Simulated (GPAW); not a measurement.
## Ca3SiS (model structure): optical spectrum from first principles

Wanted: where Ca3SiS (model structure) starts to absorb, how strongly, and its refractive index. The cell was made here by substitution or stacking, whether or not such a phase is known. It was built so: All Ge replaced by Si and O replaced by S in the Pm-3m structure of Ca3GeO. The cell given below was relaxed beforehand with the unnamed code.

Calculated with GPAW 26.7.0; DFT, PBE, plane-wave PAW (GPAW data sets), scalar-relativistic, RPA, optical limit.

## Step 1: Set-up

It takes space group Pm-3m (No. 221, cubic). The conventional cell has a = 5.232 Å, b = 5.232 Å, c = 5.232 Å, α = 90.00°, β = 90.00°, γ = 90.00°. Nearest to Ca lie 2 S at 2.62 Å and 4 Si at 3.70 Å and 8 Ca at 3.70 Å. Nearest to S lie 6 Ca at 2.62 Å. Si has 12 Ca at 3.70 Å nearest. All Ge replaced by Si and O replaced by S in the Pm-3m structure of Ca3GeO. Farther neighbours and most contacts between anions are not listed.

As a file:

```cif
data_structure
_symmetry_space_group_name_H-M 'Pm-3m'
_symmetry_Int_Tables_number 221
_cell_length_a 5.2318
_cell_length_b 5.2318
_cell_length_c 5.2318
_cell_angle_alpha 90.000
_cell_angle_beta 90.000
_cell_angle_gamma 90.000
_cell_volume 143.20
loop_
_atom_site_label
_atom_site_type_symbol
_atom_site_symmetry_multiplicity
_atom_site_Wyckoff_symbol
_atom_site_fract_x
_atom_site_fract_y
_atom_site_fract_z
_atom_site_occupancy
Ca1 Ca 3 c 0.50000 0.00000 0.50000 1
S1 S 1 b 0.50000 0.50000 0.50000 1
Si1 Si 1 a 0.00000 0.00000 0.00000 1
```

## Step 2: Ground state

First the ground state: is it a metal or has it a gap?

This step: DFT, PBE, plane-wave PAW (GPAW data sets), scalar-relativistic, ground state (GPAW 26.7.0).

Contents of gs.py:

```python
from ase import Atoms
from ase.dft.bandgap import bandgap
from gpaw import GPAW, PW, FermiDirac

atoms = Atoms(['Ca', 'Ca', 'Ca', 'S', 'Si'],
              cell=[[5.23177891, 0.00000000, 0.00000000],
                    [0.00000000, 5.23177891, 0.00000000],
                    [0.00000000, 0.00000000, 5.23177891]],
              scaled_positions=[[0.50000000, 0.00000000, 0.50000000],
                                [1.00000000, 0.50000000, 0.50000000],
                                [0.50000000, 0.50000000, 0.00000000],
                                [0.50000000, 0.50000000, 0.50000000],
                                [0.00000000, 1.00000000, 1.00000000]],
              pbc=[True, True, True])
atoms.calc = GPAW(mode=PW(450), xc='PBE', kpts={'size': (5, 5, 5), 'gamma': True},
                  occupations=FermiDirac(0.05), maxiter=150, txt='gs.txt')
print('energy (eV)', atoms.get_potential_energy())
print('Fermi level (eV)', atoms.calc.get_fermi_level())
print('valence electrons', atoms.calc.get_number_of_electrons())
print('gap (eV)', bandgap(atoms.calc, output=None)[0])
print('direct gap (eV)', bandgap(atoms.calc, direct=True, output=None)[0])
atoms.calc.write('gs.gpw')
```

The run is started by

```console
$ OMP_NUM_THREADS=1 python gs.py
```

Numbers of over 12 decimals in the logs are rounded to 6 here.

Log:

```text
__  _  _
 | _ |_)|_||  |
 |__||  | ||/\| - 26.7.0

Versions:
  Python: 3.12.14
  ASE:    3.29.0
  Numpy:  2.5.5
  Scipy:  1.18.1
  Libxc:  7.0.0

Input parameters:
  mode=PW(ecut=450.000000),
  kpts=MonkhorstPack(size=(5, 5, 5), gamma=True),
  maxiter=150,
  occupations=Occupations(name='fermi-dirac', width=0.05, fixmagmom=False),
  xc=XC(name='PBE')

Diagonalizing LCAO Hamiltonian
Converting LCAO to pw mode
    .------------.
   /|            |
  / |            |
 *  |            |
 | Ca    S       |
 |  |            |
 |  .---Ca-------.
 | /     Ca     /
 |/            /
 Si-----------*

Atoms  # Å, Bohr magnetons
|   | symbol |        x |        y |        z |    initial magnetic moments |
| 0 |     Ca | 2.615889 | 0.000000 | 2.615889 | ( 0.0000,  0.0000,  0.0000) |
| 1 |     Ca | 5.231779 | 2.615889 | 2.615889 | ( 0.0000,  0.0000,  0.0000) |
| 2 |     Ca | 2.615889 | 2.615889 | 0.000000 | ( 0.0000,  0.0000,  0.0000) |
| 3 |      S | 2.615889 | 2.615889 | 2.615889 | ( 0.0000,  0.0000,  0.0000) |
| 4 |     Si | 0.000000 | 5.231779 | 5.231779 | ( 0.0000,  0.0000,  0.0000) |

Unit cell  # Å
| periodic |        x |        y |        z |  lengths |    angles |
|      yes | 5.231779 | 0.000000 | 0.000000 | 5.231779 | 90.000000 |
|      yes | 0.000000 | 5.231779 | 0.000000 | 5.231779 | 90.000000 |
|      yes | 0.000000 | 0.000000 | 5.231779 | 5.231779 | 90.000000 |

Number of symmetries: 48
Symmetry operations  # r_c * U_cc + t_c -> r_c
|    | kind |            matrix            |
|  0 |  E   |  1, 0, 0,  0, 1, 0,  0, 0, 1 |
|  1 |  σ   |  1, 0, 0,  0, 1, 0,  0, 0,-1 |
|  2 |  σ   |  1, 0, 0,  0, 0, 1,  0, 1, 0 |
|  3 |  C4  |  1, 0, 0,  0, 0, 1,  0,-1, 0 |
|  4 |  C4  |  1, 0, 0,  0, 0,-1,  0, 1, 0 |
|  5 |  σ   |  1, 0, 0,  0, 0,-1,  0,-1, 0 |
|  6 |  σ   |  1, 0, 0,  0,-1, 0,  0, 0, 1 |
|  7 |  C2  |  1, 0, 0,  0,-1, 0,  0, 0,-1 |
|  8 |  σ   |  0, 1, 0,  1, 0, 0,  0, 0, 1 |
|  9 |  C2  |  0, 1, 0,  1, 0, 0,  0, 0,-1 |
| 10 |  C3  |  0, 1, 0,  0, 0, 1,  1, 0, 0 |
| 11 |  S6  |  0, 1, 0,  0, 0, 1, -1, 0, 0 |
| 12 |  S6  |  0, 1, 0,  0, 0,-1,  1, 0, 0 |
| 13 |  C3  |  0, 1, 0,  0, 0,-1, -1, 0, 0 |
| 14 |  C4  |  0, 1, 0, -1, 0, 0,  0, 0, 1 |
| 15 |  S4  |  0, 1, 0, -1, 0, 0,  0, 0,-1 |
| 16 |  C3  |  0, 0, 1,  1, 0, 0,  0, 1, 0 |
| 17 |  S6  |  0, 0, 1,  1, 0, 0,  0,-1, 0 |
| 18 |  σ   |  0, 0, 1,  0, 1, 0,  1, 0, 0 |
| 19 |  C4  |  0, 0, 1,  0, 1, 0, -1, 0, 0 |
| 20 |  C2  |  0, 0, 1,  0,-1, 0,  1, 0, 0 |
| 21 |  S4  |  0, 0, 1,  0,-1, 0, -1, 0, 0 |
| 22 |  S6  |  0, 0, 1, -1, 0, 0,  0, 1, 0 |
| 23 |  C3  |  0, 0, 1, -1, 0, 0,  0,-1, 0 |
| 24 |  S6  |  0, 0,-1,  1, 0, 0,  0, 1, 0 |
| 25 |  C3  |  0, 0,-1,  1, 0, 0,  0,-1, 0 |
| 26 |  C4  |  0, 0,-1,  0, 1, 0,  1, 0, 0 |
| 27 |  σ   |  0, 0,-1,  0, 1, 0, -1, 0, 0 |
| 28 |  S4  |  0, 0,-1,  0,-1, 0,  1, 0, 0 |
| 29 |  C2  |  0, 0,-1,  0,-1, 0, -1, 0, 0 |
| 30 |  C3  |  0, 0,-1, -1, 0, 0,  0, 1, 0 |
| 31 |  S6  |  0, 0,-1, -1, 0, 0,  0,-1, 0 |
| 32 |  C4  |  0,-1, 0,  1, 0, 0,  0, 0, 1 |
| 33 |  S4  |  0,-1, 0,  1, 0, 0,  0, 0,-1 |
| 34 |  S6  |  0,-1, 0,  0, 0, 1,  1, 0, 0 |
| 35 |  C3  |  0,-1, 0,  0, 0, 1, -1, 0, 0 |
| 36 |  C3  |  0,-1, 0,  0, 0,-1,  1, 0, 0 |
| 37 |  S6  |  0,-1, 0,  0, 0,-1, -1, 0, 0 |
| 38 |  σ   |  0,-1, 0, -1, 0, 0,  0, 0, 1 |
| 39 |  C2  |  0,-1, 0, -1, 0, 0,  0, 0,-1 |
| 40 |  σ   | -1, 0, 0,  0, 1, 0,  0, 0, 1 |
| 41 |  C2  | -1, 0, 0,  0, 1, 0,  0, 0,-1 |
| 42 |  C2  | -1, 0, 0,  0, 0, 1,  0, 1, 0 |
| 43 |  S4  | -1, 0, 0,  0, 0, 1,  0,-1, 0 |
| 44 |  S4  | -1, 0, 0,  0, 0,-1,  0, 1, 0 |
| 45 |  C2  | -1, 0, 0,  0, 0,-1,  0,-1, 0 |
| 46 |  C2  | -1, 0, 0,  0,-1, 0,  0, 0, 1 |
| 47 |  i   | -1, 0, 0,  0,-1, 0,  0, 0,-1 |

BZ-sampling:
  Number of BZ points: 125
  Number of IBZ points: 10

  Monkhorst-Pack size: [5, 5, 5]
  Monkhorst-Pack shift: [0, 0, 0]

K-points  # in reciprocal-cell coordinates
|   |                                coordinates |     weight |
| 0 | (  0.00000000,   0.00000000,   0.00000000) | 0.00800000 |
| 1 | (  0.20000000,   0.00000000,   0.00000000) | 0.04800000 |
| 2 | (  0.20000000,   0.20000000,   0.00000000) | 0.09600000 |
| 3 | (  0.20000000,   0.20000000,   0.20000000) | 0.06400000 |
| 4 | (  0.40000000,   0.00000000,   0.00000000) | 0.04800000 |
| 5 | (  0.40000000,   0.20000000,   0.00000000) | 0.19200000 |
| 6 | (  0.40000000,   0.20000000,   0.20000000) | 0.19200000 |
| 7 | (  0.40000000,   0.40000000,   0.00000000) | 0.09600000 |
| 8 | (  0.40000000,   0.40000000,   0.20000000) | 0.19200000 |
| 9 | (  0.40000000,   0.40000000,   0.40000000) | 0.06400000 |

Plane wave coefficients: 3116
Cutoff: 450.000000 eV

Spin-components: 1 (collinear spins)
Bands:           23
Projectors:      25
Spin-degeneracy: 2
Datatype:        complex128

Parallelization:
  kpt:    1
  domain: 1
  band:   1

Density:
  Valence electrons: 40.0
  Components: 1
  Grid points: [27 27 27]
  Charge: 0.0  # |e|

Potential:
  Grid points: [27 27 27]

species:
  Ca:
    name:    Calcium
    id:
    Z:       20.0
    valence: 10
    core:    10
    charge:  0.0  # [|e|]
    compensation charges:
      type: gauss
      rc: 0.37  # [Å]
      lmax: 2
    cutoffs:
      filter: 2.10  # [Å]
      core: 1.17  # [Å]
    projectors
    | kind |    occ | energy [eV] | rcut [Å] |
    |   3s |  2.000 |     -47.086 |    1.175 |
    |   4s |  2.000 |      -3.766 |    1.175 |
    |   3p |  6.000 |     -28.008 |    1.154 |
    |    p |        |      -0.797 |    1.154 |
    |    d |        |       0.000 |    0.937 |

    Using partial waves for Ca as LCAO basis

  S:
    name:    Sulfur
    id:
    Z:       16.0
    valence: 6
    core:    10
    charge:  0.0  # [|e|]
    compensation charges:
      type: gauss
      rc: 0.24  # [Å]
      lmax: 2
    cutoffs:
      filter: 1.77  # [Å]
      core: 1.66  # [Å]
    projectors
    | kind |    occ | energy [eV] | rcut [Å] |
    |   3s |  2.000 |     -17.254 |    0.974 |
    |   3p |  4.000 |      -7.008 |    0.979 |
    |    s |        |       9.957 |    0.974 |
    |    p |        |      20.203 |    0.979 |
    |    d |        |       0.000 |    0.900 |

    Using partial waves for S as LCAO basis

  Si:
    name:    Silicon
    id:
    Z:       14.0
    valence: 4
    core:    10
    charge:  0.0  # [|e|]
    compensation charges:
      type: gauss
      rc: 0.33  # [Å]
      lmax: 2
    cutoffs:
      filter: 1.86  # [Å]
      core: 2.06  # [Å]
    projectors
    | kind |    occ | energy [eV] | rcut [Å] |
    |   3s |  2.000 |     -10.812 |    1.058 |
    |   3p |  2.000 |      -4.081 |    1.058 |
    |    s |        |      16.399 |    1.058 |
    |    p |        |      23.130 |    1.058 |
    |    d |        |       0.000 |    1.058 |

    Using partial waves for Si as LCAO basis

Reference energy: -74276.571844  # eV

eigensolver:
  PPCG
  Converge bands: occupied
  niter=2

density mixing:
  MSR1-Mixer
  Pratt-step length: 0.05
  Maximum mixing coefficient: 0.75
  Old densities: 10
  SVD Regularization: 0.005
  Good broyden scale: 1.0
  Trust region scale: 1.0
  Backstep threshold: 4.0
  History deletion threshold: 6.0
  Fourier metric: weight=20.0, sigma=0.015

occupation numbers:
  Fermi-Dirac:
    width: 0.0500  # eV

poisson solver:
  ecut: 3600.000000  # eV

xc functional:
  name: PBE with 2 nearest neighbor stencil

convergence criteria:
- Maximum [total energy] change in last 3 cyles: 0.0005 eV / valence electron
- Maximum integral of absolute [dens]ity change: 0.0001 electrons / valence electron
- Maximum integral of absolute [eigenst]ate change: 4e-08 eV^2 / valence electron
maximum number of iterations: 150

SCF iterations
|iter     |      energy | eigst |  dens |
|iter:   1||  -19.662396 | +0.18 |       |
|iter:   2||  -19.825001 | -1.07 | -1.12 |
|iter:   3||  -19.647678 | -1.12 | -1.17 |
|iter:   4||  -19.633175 | -2.11 | -1.50 |
|iter:   5||  -19.639178c| -2.86 | -1.70 |
|iter:   6||  -19.640539c| -3.60 | -2.35 |
|iter:   7||  -19.640851c| -4.16 | -3.23 |
|iter:   8||  -19.640960c| -4.64 | -3.41 |
|iter:   9||  -19.640988c| -5.20 | -3.74 |
|iter:  10||  -19.641003c| -5.79 | -3.96 |
|iter:  11||  -19.641003c| -6.29 | -4.32c|
|iter:  12||  -19.641004c| -6.99 | -4.87c|
|iter:  13||  -19.641004c| -7.45c| -5.08c|

Converged in 13 steps
SCF loop duration: 18.276 s (1.406 s/step)
Energy contributions relative to reference atoms: (reference = -74276.571844)

Energy contributions:
  Kinetic:          16.775745
  Coulomb:          -8.117016
  Zero:             -1.668159
  External:          0.000000
  Xc:              -26.630632
  Entropy:          -0.001883
  Spinorbit:         0.000000
  ----------------------------
  Free energy:     -19.641945
  Extrapolated:    -19.641004

dipole moment: (5.839526, -5.839529, -5.839529)  # |e|*Ang

Fermi level: 5.045
Eigenvalues  # (at kpt = [0.000, 0.000, 0.000])
| band index |      eig [eV] | occ [0-2] |
|          0 |       -36.940 |     2.000 |
|        ... |               |           |
|         12 |        -9.654 |     2.000 |
|         13 |        -1.745 |     2.000 |
|         14 |         0.573 |     2.000 |
|         15 |         0.573 |     2.000 |
|         16 |         0.573 |     2.000 |
|         17 |         4.955 |     1.716 |
|         18 |         4.955 |     1.716 |
|         19 |         4.955 |     1.716 |
|         20 |         5.113 |     0.410 |
|         21 |         5.113 |     0.410 |
|         22 |         5.462 |     0.000 |

Gap: 0.158 eV
Transition (v -> c):
  (s=0, k=0, n=19, [0.00, 0.00, 0.00]) -> (s=0, k=0, n=20, [0.00, 0.00, 0.00])
No difference between direct/indirect transitions

--- standard output ---
energy (eV) -19.641004
Fermi level (eV) 5.044838
valence electrons 40.0
gap (eV) 0.157796
direct gap (eV) 0.157796
```

The job ended after 20 s (1 thread of Arm Neoverse V1, shared host; peak memory 0.17 GiB).

Numbers from this step:

```
energy                 : -19.64 eV
Fermi energy           : 5.045 eV
gap on the k-mesh      : 0.1578 eV
direct gap on the mesh : 0.1578 eV
electrons              : 40
```

There is a gap, 0.16 eV on this mesh (points off the mesh can give less), so no carriers' term is needed.

## Step 3: Bands for the response

The response needs many more empty bands than the density does.

This step: DFT, PBE, plane-wave PAW (GPAW data sets), scalar-relativistic, bands at fixed density (GPAW 26.7.0).

Contents of nscf.py:

```python
from ase.dft.bandgap import bandgap
from gpaw import GPAW, FermiDirac

calc = GPAW('gs.gpw').fixed_density(kpts={'size': (6, 6, 6), 'gamma': True}, nbands=55, convergence={'bands': 49},
                                    occupations=FermiDirac(0.001), txt='nscf.txt')
print('gap (eV)', bandgap(calc, output=None)[0])
print('direct gap (eV)', bandgap(calc, direct=True, output=None)[0])
calc.write('full.gpw', mode='all')
```

The run is started by

```console
$ OMP_NUM_THREADS=1 python nscf.py
```

Log:

```text
Diagonalizing LCAO Hamiltonian
Converting LCAO to pw mode
convergence criteria:
- Maximum integral of absolute [eigenst]ate change: 4e-08 eV^2 / valence electron
maximum number of iterations: 150

SCF iterations
|iter     |      energy | eigst |  dens |
|iter:   1||             | +3.26 |       |
|iter:   2||             | +1.96 |       |
|iter:   3||             | +0.98 |       |
|iter:   4||             | -0.25 |       |
|iter:   5||             | -1.35 |       |
|iter:   6||             | -2.36 |       |
|iter:   7||             | -3.25 |       |
|iter:   8||             | -4.17 |       |
|iter:   9||             | -5.01 |       |
|iter:  10||             | -5.92 |       |
|iter:  11||             | -6.73 |       |
|iter:  12||             | -7.44c|       |
SCF steps: 12
  __  _  _
 | _ |_)|_||  |
 |__||  | ||/\| - 26.7.0

Versions:
  Python: 3.12.14
  ASE:    3.29.0
  Numpy:  2.5.5
  Scipy:  1.18.1
  Libxc:  7.0.0

Input parameters:
  mode=PW(ecut=450.000000),
  convergence={'bands': 49},
  gpts=array([27, 27, 27]),
  kpts=MonkhorstPack(size=(6, 6, 6), gamma=True),
  maxiter=150,
  nbands=55,
  occupations=Occupations(name='fermi-dirac', width=0.001, fixmagmom=False),
  parallel={},
  xc=XC(name='PBE')

--- standard output ---
gap (eV) 0.153473
direct gap (eV) 0.153473
```

Elapsed: 76 s, on 1 thread; peak memory 0.24 GiB.

This step gave:

| Quantity | Value |
| --- | --- |
| gap on the k-mesh | 0.1535 eV |
| direct gap on the mesh | 0.1535 eV |

(Continued in part 2 of 2.)

[Machine, clock and banner lines and Python warnings are left out of the logs.]

[Logs are printed without paths, hosts, clocks, repeated set-up lines and the standing remarks that a program may print on its own settings, such as how far it seeks lower states.]

[Hosts, paths, dates, database ids (printed as entryN), source tags and the programs' standing remarks are cut or masked in the printed files.]
